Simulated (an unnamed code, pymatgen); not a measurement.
## Indexing a powder pattern

A single-phase powder gives the lines below with neutrons of λ = 2.0775 Å. Its formula is Fe3CuP4. Its calculated density is 6.42 g/cm³.

Simulated with pymatgen: kinematic powder neutron diffraction, constant wavelength, bound coherent scattering lengths of natural elements, Lorentz factor 1/(sin² θ cos θ), nuclear scattering alone; isotropic B of 0.89 Å² (Cu), 0.91 Å² (Fe) and 1.29 Å² (P). Listed are lines of intensity 1 or more between 5° and 70°.

| 2θ (°) | d (Å) | I |
| --- | --- | --- |
| 21.437 | 5.5851 | 2.1 |
| 24.008 | 4.9945 | 2.4 |
| 32.220 | 3.7435 | 3.0 |
| 32.583 | 3.7028 | 3.6 |
| 42.998 | 2.8343 | 65.0 |
| 43.675 | 2.7925 | 18.9 |
| 49.159 | 2.4973 | 20.4 |
| 49.717 | 2.4710 | 20.2 |
| 49.972 | 2.4592 | 24.2 |
| 50.196 | 2.4489 | 12.2 |
| 50.702 | 2.4261 | 11.0 |
| 54.452 | 2.2705 | 2.1 |
| 62.966 | 1.9890 | 11.9 |
| 63.850 | 1.9643 | 46.2 |
| 64.284 | 1.9525 | 44.5 |
| 67.124 | 1.8789 | 77.7 |
| 67.416 | 1.8718 | 36.5 |
| 67.546 | 1.8686 | 100.0 |
| 68.258 | 1.8514 | 27.6 |

Q: What are the crystal system, the lattice parameters and the possible space groups?

A cell with monoclinic axes accounts for every line: 1/d² = h²a*² + k²b*² + l²c*² + 2hl a*c* cos β*. Least squares over the listed lines gives a*² = 0.040088, b*² = 0.092420, c*² = 0.032059 and 2a*c* cos β* = 0.000788 Å⁻².

| 2θ (°) | 1/d² obs | hkl | 1/d² calc |
| --- | --- | --- | --- |
| 21.437 | 0.03206 | 001 | 0.03206 |
| 24.008 | 0.04009 | 100 | 0.04009 |
| 32.220 | 0.07136 | 1 0 -1 | 0.07136 |
| 32.583 | 0.07293 | 101 | 0.07293 |
| 42.998 | 0.12448 | 011 | 0.12448 |
| 43.675 | 0.12823 | 002 | 0.12823 |
| 49.159 | 0.16035 | 200 | 0.16035 |
| 49.717 | 0.16378 | 1 1 -1 | 0.16378 |
| 49.972 | 0.16536 | 111 | 0.16535 |
| 50.196 | 0.16675 | 1 0 -2 | 0.16675 |
| 50.702 | 0.16990 | 102 | 0.16990 |
| 54.452 | 0.19398 | 201 | 0.19399 |
| 62.966 | 0.25277 | 210 | 0.25277 |
| 63.850 | 0.25916 | 1 1 -2 | 0.25917 |
| 64.284 | 0.26232 | 112 | 0.26232 |
| 67.124 | 0.28325 | 2 1 -1 | 0.28325 |
| 67.416 | 0.28543 | 2 0 -2 | 0.28543 |
| 67.546 | 0.28640 | 211 | 0.28641 |
| 68.258 | 0.29174 | 202 | 0.29174 |

Cell: a = 4.9948 Å, b = 3.2894 Å, c = 5.5854 Å, β = 90.63°; volume 91.8 Å³. Other choices of a and c in the same plane describe the same lattice.

In the true structure no condition holds for general hkl: the lattice is primitive. The space group sets no further condition on zones or rows. Absences alone leave P2, Pm and P2/m; intensities must choose among them. The listed lines don't settle it: they also obey conditions that the true group lacks (for one, 0k0: k=2n), since the lines that break them are weak, overlapped or out of range. Groups such as P2_1 and P2_1/m, each with conditions of its own, can't be excluded from this list.

Z = ρV/(1.6605 M) = 6.42 × 91.8/(1.6605 × 354.98) = 1.00, so Z = 1.

Structure used (Fe3CuP4, Pm (no. 6)):

| site | atom | x | y | z |
| --- | --- | --- | --- | --- |
| 1b | Cu | 0.5062 | 1/2 | 0.6907 |
| 1a | Fe | 0.9955 | 0 | 0.1992 |
| 1a | Fe | 0.5003 | 0 | 0.2978 |
| 1b | Fe | 0.9992 | 1/2 | 0.8044 |
| 1a | P | 0.8320 | 0 | 0.5755 |
| 1a | P | 0.2913 | 0 | 0.9280 |
| 1b | P | 0.1822 | 1/2 | 0.4112 |
| 1b | P | 0.7061 | 1/2 | 0.0998 |

The structure is made up (other elements in a known structure type) and was relaxed with DFT (PBEsol) in that symmetry; it need not be stable.

What the underlying runs cost (Fe3CuP4), all on 4 threads of Intel Xeon Platinum 8488C (Sapphire Rapids), shared host:

| program | run | level | atoms | k-mesh | cutoff | wall time |
| --- | --- | --- | --- | --- | --- | --- |
| pymatgen | neutron powder pattern | – | – | – | – | 1.3 s |
| unnamed code | cell relaxation | PBEsol, spin-polarised | 8 | 5×8×5 | 420 eV | 3 min |

[A formula made up here can match a known compound.]
